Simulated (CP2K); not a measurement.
Two runs for the C K edge of hexafluorobenzene. Run A: CP2K XAS_TDP, all-electron GAPW, PBEh(45%), aug-cc-pVDZ, TDA, no relativity. Run B has a fault in its input.

First lines with a strength over 0.0015. A:

```tsv
atom	energy (eV)	states	strength, one atom
C2 (bonded to 2 C and F), 6 alike	284.16	1	0.0582
	285.28	1	0.0264
	288.56	1	0.0148
	289.53	1	0.0021
	290.23	1	0.0086
```

B:

```tsv
atom	energy (eV)	states	strength, one atom
C2 (bonded to 2 C and F), 6 alike	282.75	1	0.0561
	284.74	1	0.0302
	288.39	1	0.0225
	289.06	1	0.0065
	289.80	1	0.0101
```

What went wrong in run B?

The basis is far too small (basis from aug-cc-pVDZ to 3-21G*). Against PBEh(45%) in aug-cc-pVDZ, the leading line moves by -1.41 eV, to 282.75 eV. The next line of C2 over the strength cut lies 1.99 eV higher, against 1.12. Another fault could leave a like mark.

Run times and hardware (CP2K, PBEh(45%), all-electron, C6F6, 12 atoms), all on 4 threads of Arm Neoverse V1, shared host:

| run | basis | wall time |
| --- | --- | --- |
| core-level spectrum | aug-cc-pVDZ | 90 s |
| core-level spectrum (altered settings) | 3-21G* | 30 s |

[Banner, clock and machine lines of the logs are left out without a mark of their own.]

[Logs are printed without paths, hosts, clocks, repeated set-up lines and the standing remarks that a program may print on its own settings, such as how far it seeks lower states.]

[Hosts, paths, dates, database ids (printed as entryN), source tags and the programs' standing remarks are cut or masked in the printed files.]
